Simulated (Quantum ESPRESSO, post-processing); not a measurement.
# GaN/Ga(1-x)Al(x)N (110) interfaces, on the lattice of GaN: a series in the share x of Al, part 2 of 2

Wanted: a table for GaN/Ga(1-x)Al(x)N (110) interfaces, on the lattice of GaN against the share x of Al, and what can be fitted to it.

Quantum ESPRESSO 7.5; plane-wave DFT, LDA, GBRV ultrasoft pseudopotentials.

So far. Step 11 (Variable-cell relaxation, 0.5):  The last row is no step: it is a fresh SCF in the final cell with a new plane-wave basis, +3 meV from the row before.

## Step 13: Ground state, 0.5

System of this step: GaN/Ga(1-x)Al(x)N (110) superlattice, x = 2/4. The cell holds 32 atoms: 12 Ga, 16 N and 4 Al. Cell: a = 4.458 Å, b = 3.153 Å, c = 24.999 Å, α = 90.0°, β = 90.0°, γ = 90.0°. The structure's axis is c.

m1.scf.in reads:

```
&control
  prefix = 'm1.scf'
  outdir = './out'
  pseudo_dir = './pseudo'
  calculation = 'scf'
  tprnfor = .true.
/
&system
  ibrav = 0
  nat = 32
  ntyp = 3
  ecutwfc = 40
  ecutrho = 200
  occupations = 'smearing'
  smearing = 'fd'
  degauss = 0.002
/
&electrons
  conv_thr = 1e-08
  mixing_beta = 0.4
  electron_maxstep = 160
  mixing_mode = 'TF'
  mixing_ndim = 12
/
ATOMIC_SPECIES
  Ga  69.7230  ga_lda_v1.4.uspp.F.UPF
  N   14.0070  n_lda_v1.2.uspp.F.UPF
  Al  26.9815  al_lda_v1.uspp.F.UPF
CELL_PARAMETERS angstrom
  4.45829023100000 0.00000000000000 0.00000000000000
  0.00000000000000 3.15256856000000 0.00000000000000
  0.00000000000000 0.00000000000000 24.99879955800000
ATOMIC_POSITIONS crystal
  Ga  -0.000000535100 0.000000000000 0.000000000000
  N   0.249999839400 0.500000000000 0.000000000000
  Ga  0.500000284900 0.500000000000 0.063054344855
  N   0.750000277100 0.000000000000 0.063054415501
  Ga  -0.000000272200 0.000000000000 0.126108819653
  N   0.249999843900 0.500000000000 0.126108819653
  Ga  0.500000284900 0.500000000000 0.189163294451
  N   0.750000277100 0.000000000000 0.189163223805
[... 20 atom lines left out ...]
  Al  0.001120652100 0.000000000000 0.876108819653
  N   0.238801687300 0.500000000000 0.876108819653
  Ga  0.501349015800 0.500000000000 0.938054413766
  N   0.758728690600 0.000000000000 0.938054411016
K_POINTS automatic
  4 6 1 0 0 0
```

Started as:

```sh
$ OMP_NUM_THREADS=1 mpirun -n 4 pw.x -nk 2 -in m1.scf.in > m1.scf.out
```

Run time: 12 min. Hardware: 4 MPI ranks of Arm Neoverse V1, shared host; peak memory 1.2 GiB; 47 min of CPU time.

Read from the output:

* free energy: -72526.9172 eV
* Fermi energy: 11.30 eV

## Step 14: The line-up

This step gave:

| Item | Value |
| --- | --- |
| mean potential in the stack, first crystal | 4.072 eV |
| slope of the running mean in the stack, first crystal | 7.78e-5 eV/Å |
| mean potential in the stack, second crystal | 4.074 eV |
| valence top over the bulk's mean potential, second crystal | 5.651 eV |
| conduction bottom over the bulk's mean potential, second crystal | 8.430 eV |
| slope of the running mean in the stack, second crystal | -2.78e-4 eV/Å |
| period along the stack, second crystal | 6.194 Å |

## Step 15: Relaxing cell and ions, 0.75

System of this step: Ga(1-x)Al(x)N, x = 3/4, ordered (110) cell. It takes space group Pmm2 (No. 25, orthorhombic). Conventional cell: a = 3.153 Å, b = 6.305 Å, c = 4.458 Å, α = 90.00°, β = 90.00°, γ = 90.00°. Nearest to Al lie 4 N at 1.93 Å. Nearest to N lie 3 Al at 1.93 Å and 1 Ga at 1.93 Å. N has 4 Al at 1.93 Å nearest. Nearest to Ga lie 4 N at 1.93 Å. N has 2 Ga at 1.93 Å and 2 Al at 1.93 Å nearest. Farther neighbours and most contacts between anions are not listed.

m2.relax.in reads:

```
&control
  prefix = 'm2.relax'
  outdir = './out'
  pseudo_dir = './pseudo'
  nstep = 70
  forc_conv_thr = 0.0004
  calculation = 'vc-relax'
/
&system
  ibrav = 0
  nat = 8
  ntyp = 3
  ecutwfc = 48
  ecutrho = 240
  occupations = 'smearing'
  smearing = 'fd'
  degauss = 0.002
/
&electrons
  conv_thr = 1e-09
  mixing_beta = 0.4
  electron_maxstep = 120
/
&ions
/
&cell
  cell_dofree = 'z'
  press_conv_thr = 0.4
/
ATOMIC_SPECIES
  Al  26.9815  al_lda_v1.uspp.F.UPF
  N   14.0070  n_lda_v1.2.uspp.F.UPF
  Ga  69.7230  ga_lda_v1.4.uspp.F.UPF
CELL_PARAMETERS angstrom
  4.45829023100000 0.00000000000000 0.00000000000000
  0.00000000000000 3.15256856000000 0.00000000000000
  0.00000000000000 0.00000000000000 6.30513821000000
ATOMIC_POSITIONS crystal
  Al  0.000000000000 0.000000000000 0.000000000000
  N   0.250000000000 0.500000000000 0.000000000000
  Al  0.500000000000 0.500000000000 0.250000000000
  N   0.750000000000 0.000000000000 0.250000000000
  Al  0.000000000000 0.000000000000 0.500000000000
  N   0.250000000000 0.500000000000 0.500000000000
  Ga  0.500000000000 0.500000000000 0.750000000000
  N   0.750000000000 0.000000000000 0.750000000000
K_POINTS automatic
  3 4 2 0 0 0
```

Started as:

```sh
$ OMP_NUM_THREADS=1 mpirun -n 4 pw.x -nk 2 -in m2.relax.in > m2.relax.out
```

Wall time 58 s (4 MPI ranks); peak memory 0.37 GiB.

The steps of the relaxation:

```tsv
step	energy less that of the first step (eV)	largest force (eV/Å)	volume (Å³)
1	0.0000	1.0383	88.62
2	-0.1064	0.5592	87.10
3	-0.1373	0.2272	86.11
4	-0.1415	0.1247	86.14
5	-0.1429	0.0425	86.21
6	-0.1430	0.0273	86.23
7	-0.1431	0.0106	86.23
8	-0.1431	0.0054	86.23
9	-0.1398	0.0052	86.23
```

```tsv
cell as run	before	after	change
a (Å)	4.458	4.458	+0.0 %
b (Å)	3.153	3.153	+0.0 %
c (Å)	6.305	6.135	-2.7 %
volume (Å³/atom)	11.08	10.78	-2.7 %
```

The atoms that moved most (Å, as changes of fractional coordinates times the final cell):

```tsv
atom	dx	dy	dz	length
N8	0.047	0.000	0.000	0.047
N6	-0.030	0.000	-0.035	0.046
N2	-0.030	0.000	0.035	0.046
N4	-0.018	0.000	0.000	0.018
Al1	0.007	0.000	0.016	0.017
Al5	0.007	0.000	-0.016	0.017
Ga7	0.009	0.000	0.000	0.009
Al3	0.008	0.000	0.000	0.008
```

 The last row is no step: it is a fresh SCF in the final cell with a new plane-wave basis, +3 meV from the row before.

Read from the output:

```
free energy  : -7024.1412 eV
Fermi energy : 8.955 eV
```

## Step 16: SCF with pw.x, 0.75

m2.bulk.in reads:

```
&control
  prefix = 'm2.bulk'
  outdir = './out'
  pseudo_dir = './pseudo'
  calculation = 'scf'
  tprnfor = .true.
/
&system
  ibrav = 0
  nat = 8
  ntyp = 3
  ecutwfc = 40
  ecutrho = 200
  occupations = 'smearing'
  smearing = 'fd'
  degauss = 0.002
  nbnd = 28
/
&electrons
  conv_thr = 1e-09
  mixing_beta = 0.4
  electron_maxstep = 120
/
ATOMIC_SPECIES
  Al  26.9815  al_lda_v1.uspp.F.UPF
  N   14.0070  n_lda_v1.2.uspp.F.UPF
  Ga  69.7230  ga_lda_v1.4.uspp.F.UPF
CELL_PARAMETERS angstrom
  4.45829023100000 0.00000000000000 0.00000000000000
  0.00000000000000 3.15256856000000 0.00000000000000
  0.00000000000000 0.00000000000000 6.13546160100000
ATOMIC_POSITIONS crystal
  Al  0.001668568100 0.000000000000 0.002558048700
  N   0.243180565100 0.500000000000 0.005733995400
  Al  0.501846829000 0.500000000000 0.250000000000
  N   0.746024631600 0.000000000000 0.250000000000
  Al  0.001668568100 0.000000000000 0.497441951300
  N   0.243180565100 0.500000000000 0.494266004600
  Ga  0.501914757500 0.500000000000 0.750000000000
  N   0.760515515500 0.000000000000 0.750000000000
K_POINTS automatic
  6 8 4 0 0 0
```

Started as:

```sh
$ OMP_NUM_THREADS=1 mpirun -n 4 pw.x -nk 4 -in m2.bulk.in > m2.bulk.out
```

Wall time 22 s (4 MPI ranks); peak memory 0.38 GiB; 87 s of CPU time.

Numbers from this step:

- free energy: -7024.1658 eV
- Fermi energy: 9.146 eV
- valence top, on the run's zero: 7.719 eV
- conduction bottom, on the run's zero: 10.79 eV
- gap by band count: 3.070 eV

## Step 17: Ground state, 0.75

System of this step: GaN/Ga(1-x)Al(x)N (110) superlattice, x = 3/4. The cell holds 32 atoms: 10 Ga, 16 N and 6 Al. Its edges and angles: a = 4.458 Å, b = 3.153 Å, c = 24.881 Å, α = 90.0°, β = 90.0°, γ = 90.0°. The structure's axis is c.

m2.scf.in reads:

```
&control
  prefix = 'm2.scf'
  outdir = './out'
  pseudo_dir = './pseudo'
  calculation = 'scf'
  tprnfor = .true.
/
&system
  ibrav = 0
  nat = 32
  ntyp = 3
  ecutwfc = 40
  ecutrho = 200
  occupations = 'smearing'
  smearing = 'fd'
  degauss = 0.002
/
&electrons
  conv_thr = 1e-08
  mixing_beta = 0.4
  electron_maxstep = 160
  mixing_mode = 'TF'
  mixing_ndim = 12
/
ATOMIC_SPECIES
  Ga  69.7230  ga_lda_v1.4.uspp.F.UPF
  N   14.0070  n_lda_v1.2.uspp.F.UPF
  Al  26.9815  al_lda_v1.uspp.F.UPF
CELL_PARAMETERS angstrom
  4.45829023100000 0.00000000000000 0.00000000000000
  0.00000000000000 3.15256856000000 0.00000000000000
  0.00000000000000 0.00000000000000 24.88119962200000
ATOMIC_POSITIONS crystal
  Ga  -0.000000535100 0.000000000000 0.000000000000
  N   0.249999839400 0.500000000000 0.000000000000
  Ga  0.500000284900 0.500000000000 0.063352368545
  N   0.750000277100 0.000000000000 0.063352439525
  Ga  -0.000000272200 0.000000000000 0.126704867647
  N   0.249999843900 0.500000000000 0.126704867647
  Ga  0.500000284900 0.500000000000 0.190057366749
  N   0.750000277100 0.000000000000 0.190057295769
[... 20 atom lines left out ...]
  Al  0.001668568100 0.000000000000 0.875443287835
  N   0.243180565100 0.500000000000 0.874660130297
  Ga  0.501914757500 0.500000000000 0.937721643917
  N   0.760515515500 0.000000000000 0.937721643917
K_POINTS automatic
  4 6 1 0 0 0
```

Started as:

```sh
$ OMP_NUM_THREADS=1 mpirun -n 4 pw.x -nk 2 -in m2.scf.in > m2.scf.out
```

Wall time 12 min (4 MPI ranks); peak memory 1.2 GiB.

Read from the output:

- free energy: -61419.3209 eV
- Fermi energy: 11.29 eV

## Step 18: The line-up

Read from the output:

```
mean potential in the stack, first crystal                       : 3.599 eV
slope of the running mean in the stack, first crystal            : -2.06e-5 eV/Å
mean potential in the stack, second crystal                      : 3.661 eV
valence top over the bulk's mean potential, second crystal       : 5.450 eV
conduction bottom over the bulk's mean potential, second crystal : 8.521 eV
slope of the running mean in the stack, second crystal           : 5.05e-5 eV/Å
period along the stack, second crystal                           : 6.135 Å
```

## Step 19: Variable-cell relaxation, 1

System of this step: Ga(1-x)Al(x)N, x = 4/4, ordered (110) cell. Symmetry: F-43m, No. 216, cubic system. Conventional cell: a = 4.458 Å, b = 4.458 Å, c = 4.458 Å, α = 90.00°, β = 90.00°, γ = 90.00°. Nearest to Al lie 4 N at 1.93 Å. Nearest to N lie 4 Al at 1.93 Å. Farther neighbours and most contacts between anions are not listed.

m3.relax.in reads:

```
&control
  prefix = 'm3.relax'
  outdir = './out'
  pseudo_dir = './pseudo'
  nstep = 70
  forc_conv_thr = 0.0004
  calculation = 'vc-relax'
/
&system
  ibrav = 0
  nat = 8
  ntyp = 2
  ecutwfc = 48
  ecutrho = 240
  occupations = 'smearing'
  smearing = 'fd'
  degauss = 0.002
/
&electrons
  conv_thr = 1e-09
  mixing_beta = 0.4
  electron_maxstep = 120
/
&ions
/
&cell
  cell_dofree = 'z'
  press_conv_thr = 0.4
/
ATOMIC_SPECIES
  Al  26.9815  al_lda_v1.uspp.F.UPF
  N   14.0070  n_lda_v1.2.uspp.F.UPF
CELL_PARAMETERS angstrom
  4.45829023100000 0.00000000000000 0.00000000000000
  0.00000000000000 3.15256856000000 0.00000000000000
  0.00000000000000 0.00000000000000 6.30513821000000
ATOMIC_POSITIONS crystal
  Al  0.000000000000 0.000000000000 0.000000000000
  N   0.250000000000 0.500000000000 0.000000000000
  Al  0.500000000000 0.500000000000 0.250000000000
  N   0.750000000000 0.000000000000 0.250000000000
  Al  0.000000000000 0.000000000000 0.500000000000
  N   0.250000000000 0.500000000000 0.500000000000
  Al  0.500000000000 0.500000000000 0.750000000000
  N   0.750000000000 0.000000000000 0.750000000000
K_POINTS automatic
  3 4 2 0 0 0
```

Started as:

```sh
$ OMP_NUM_THREADS=1 mpirun -n 4 pw.x -nk 2 -in m3.relax.in > m3.relax.out
```

Wall time 27 s (4 MPI ranks); peak memory 0.26 GiB; 1.8 min of CPU time.

The steps of the relaxation:

```tsv
step	energy less that of the first step (eV)	largest force (eV/Å)	volume (Å³)
1	0.0000	0.0000	88.62
2	-0.1148	0.1541	86.58
3	-0.1328	0.1299	85.52
4	-0.1349	0.0504	85.49
5	-0.1352	0.0000	85.50
6	-0.1329	0.0002	85.50
```

```tsv
cell as run	before	after	change
a (Å)	4.458	4.458	+0.0 %
b (Å)	3.153	3.153	+0.0 %
c (Å)	6.305	6.083	-3.5 %
volume (Å³/atom)	11.08	10.69	-3.5 %
```

The relaxed structure:

```cif
data_structure
_symmetry_space_group_name_H-M 'P 1'
_symmetry_Int_Tables_number 1
_cell_length_a 4.4583
_cell_length_b 3.1526
_cell_length_c 6.0833
_cell_angle_alpha 90.000
_cell_angle_beta 90.000
_cell_angle_gamma 90.000
_cell_volume 85.50
loop_
_atom_site_label
_atom_site_type_symbol
_atom_site_fract_x
_atom_site_fract_y
_atom_site_fract_z
_atom_site_occupancy
Al1 Al 0.00213 0.00000 0.00000 1
N2 N 0.24787 0.50000 0.00000 1
Al3 Al 0.50213 0.50000 0.25000 1
N4 N 0.74787 0.00000 0.25000 1
Al5 Al 0.00213 0.00000 0.50000 1
N6 N 0.24787 0.50000 0.50000 1
Al7 Al 0.50213 0.50000 0.75000 1
N8 N 0.74787 0.00000 0.75000 1
```

 The last row is no step: it is a fresh SCF in the final cell with a new plane-wave basis, +2 meV from the row before.

Read from the output:

```
free energy  : -1470.3033 eV
Fermi energy : 8.633 eV
```

## Step 20: Self-consistent run, 1

m3.bulk.in reads:

```
&control
  prefix = 'm3.bulk'
  outdir = './out'
  pseudo_dir = './pseudo'
  calculation = 'scf'
  tprnfor = .true.
/
&system
  ibrav = 0
  nat = 8
  ntyp = 2
  ecutwfc = 40
  ecutrho = 200
  occupations = 'smearing'
  smearing = 'fd'
  degauss = 0.002
  nbnd = 20
/
&electrons
  conv_thr = 1e-09
  mixing_beta = 0.4
  electron_maxstep = 120
/
ATOMIC_SPECIES
  Al  26.9815  al_lda_v1.uspp.F.UPF
  N   14.0070  n_lda_v1.2.uspp.F.UPF
CELL_PARAMETERS angstrom
  4.45829023100000 0.00000000000000 0.00000000000000
  0.00000000000000 3.15256856000000 0.00000000000000
  0.00000000000000 0.00000000000000 6.08327894700000
ATOMIC_POSITIONS crystal
  Al  0.002131712700 0.000000000000 0.000000000000
  N   0.247868042300 0.500000000000 0.000000000000
  Al  0.502131724000 0.500000000000 0.249999999600
  N   0.747868521300 0.000000000000 0.249999999500
  Al  0.002131711800 0.000000000000 0.500000000000
  N   0.247868042700 0.500000000000 0.500000000000
  Al  0.502131724000 0.500000000000 0.750000000400
  N   0.747868521300 0.000000000000 0.750000000500
K_POINTS automatic
  6 8 4 0 0 0
```

Started as:

```sh
$ OMP_NUM_THREADS=1 mpirun -n 4 pw.x -nk 4 -in m3.bulk.in > m3.bulk.out
```

It took 12 s on 4 MPI ranks; peak memory 0.29 GiB; 49 s of CPU time.

This step gave:

| Property | Result |
| --- | --- |
| free energy | -1470.3544 eV |
| Fermi energy | 8.685 eV |
| valence top, on the run's zero | 6.589 eV |
| conduction bottom, on the run's zero | 9.585 eV |
| gap by band count | 2.997 eV |

## Step 21: Ground state, 1

System of this step: GaN/Ga(1-x)Al(x)N (110) superlattice, x = 4/4. The cell holds 32 atoms: 8 Ga, 16 N and 8 Al. Cell: a = 4.458 Å, b = 3.153 Å, c = 24.777 Å, α = 90.0°, β = 90.0°, γ = 90.0°. The structure's axis is c.

m3.scf.in reads:

```
&control
  prefix = 'm3.scf'
  outdir = './out'
  pseudo_dir = './pseudo'
  calculation = 'scf'
  tprnfor = .true.
/
&system
  ibrav = 0
  nat = 32
  ntyp = 3
  ecutwfc = 40
  ecutrho = 200
  occupations = 'smearing'
  smearing = 'fd'
  degauss = 0.002
/
&electrons
  conv_thr = 1e-08
  mixing_beta = 0.4
  electron_maxstep = 160
  mixing_mode = 'TF'
  mixing_ndim = 12
/
ATOMIC_SPECIES
  Ga  69.7230  ga_lda_v1.4.uspp.F.UPF
  N   14.0070  n_lda_v1.2.uspp.F.UPF
  Al  26.9815  al_lda_v1.uspp.F.UPF
CELL_PARAMETERS angstrom
  4.45829023100000 0.00000000000000 0.00000000000000
  0.00000000000000 3.15256856000000 0.00000000000000
  0.00000000000000 0.00000000000000 24.77683431400000
ATOMIC_POSITIONS crystal
  Ga  -0.000000535100 0.000000000000 0.000000000000
  N   0.249999839400 0.500000000000 0.000000000000
  Ga  0.500000284900 0.500000000000 0.063619222227
  N   0.750000277100 0.000000000000 0.063619293506
  Ga  -0.000000272200 0.000000000000 0.127238575560
  N   0.249999843900 0.500000000000 0.127238575560
  Ga  0.500000284900 0.500000000000 0.190857928893
  N   0.750000277100 0.000000000000 0.190857857614
[... 20 atom lines left out ...]
  Al  0.002131711800 0.000000000000 0.877238575560
  N   0.247868042700 0.500000000000 0.877238575560
  Al  0.502131724000 0.500000000000 0.938619287878
  N   0.747868521300 0.000000000000 0.938619287903
K_POINTS automatic
  4 6 1 0 0 0
```

Started as:

```sh
$ OMP_NUM_THREADS=1 mpirun -n 4 pw.x -nk 2 -in m3.scf.in > m3.scf.out
```

It took 11 min on 4 MPI ranks; peak memory 1.2 GiB; 43 min of CPU time.

Numbers from this step:

```
free energy  : -50311.7061 eV
Fermi energy : 10.52 eV
```

## Step 22: The line-up

This step gave:

* mean potential in the stack, first crystal: 3.182 eV
* slope of the running mean in the stack, first crystal: 9.14e-4 eV/Å
* mean potential in the stack, second crystal: 3.175 eV
* valence top over the bulk's mean potential, second crystal: 5.247 eV
* conduction bottom over the bulk's mean potential, second crystal: 8.244 eV
* slope of the running mean in the stack, second crystal: -0.001286 eV/Å
* period along the stack, second crystal: 6.083 Å

## Step 23: The series side by side

The series in one table:

```tsv
the share x of Al	valence offset (eV)	conduction offset (eV)	gap of the second crystal on the mesh (eV)	period of the second crystal (Å)
0.25	-0.2664	0.1542	2.371	6.248
0.5	-0.4101	0.4182	2.778	6.194
0.75	-0.5511	0.5692	3.07	6.135
1	-0.8239	0.2228	2.997	6.083
```

## Step 24: The arithmetic

For the member at 1: valence offset = (5.247 + 3.175) − (6.064 + 3.182) = -0.824 eV, each valence top over its crystal's mean potential plus that mean in the stack.

A least-squares line through the valence offset has a slope of -0.725 eV per unit of the series and misses single members by up to 0.052 eV.

## Step 25: Results

```yaml
valence_offset_at_0p25_and_at_1: -0.27, -0.82 eV
conduction_offset_at_0p25_and_at_1: 0.15, 0.22 eV
gap_of_the_second_crystal_on_the_mesh_at_0p25_and_at_1: 2.37, 3.00 eV
period_of_the_second_crystal_at_0p25_and_at_1: 6.25, 6.08 Å
```

The series holds 4 members (LDA, GBRV ultrasoft). From 0.25 to 1 the valence offset falls from -0.27 to -0.82 eV. From 0.25 to 1 the conduction offset goes from 0.15 to 0.22 eV by way of 0.57 at 0.75. From 0.25 to 1 the gap of the second crystal on the mesh goes from 2.37 to 3.00 eV by way of 3.07 at 0.75. From 0.25 to 1 the period of the second crystal falls from 6.25 to 6.08 Å. Ordered cells stand for random alloys; interfaces are abrupt and unrelaxed; gaps of this level are too small; no spin-orbit coupling; edges are those of the mesh.

[Logs are printed without paths, hosts, clocks, repeated set-up lines and the standing remarks that a program may print on its own settings, such as how far it seeks lower states.]

[Hosts, paths, dates, database ids (printed as entryN), source tags and the programs' standing remarks are cut or masked in the printed files.]

[Maps of the electrostatic potential energy from the unnamed code leave out the sawtooth potential of an applied field or a dipole correction, so their vacuum need not be flat; planar profiles and work functions include it.]
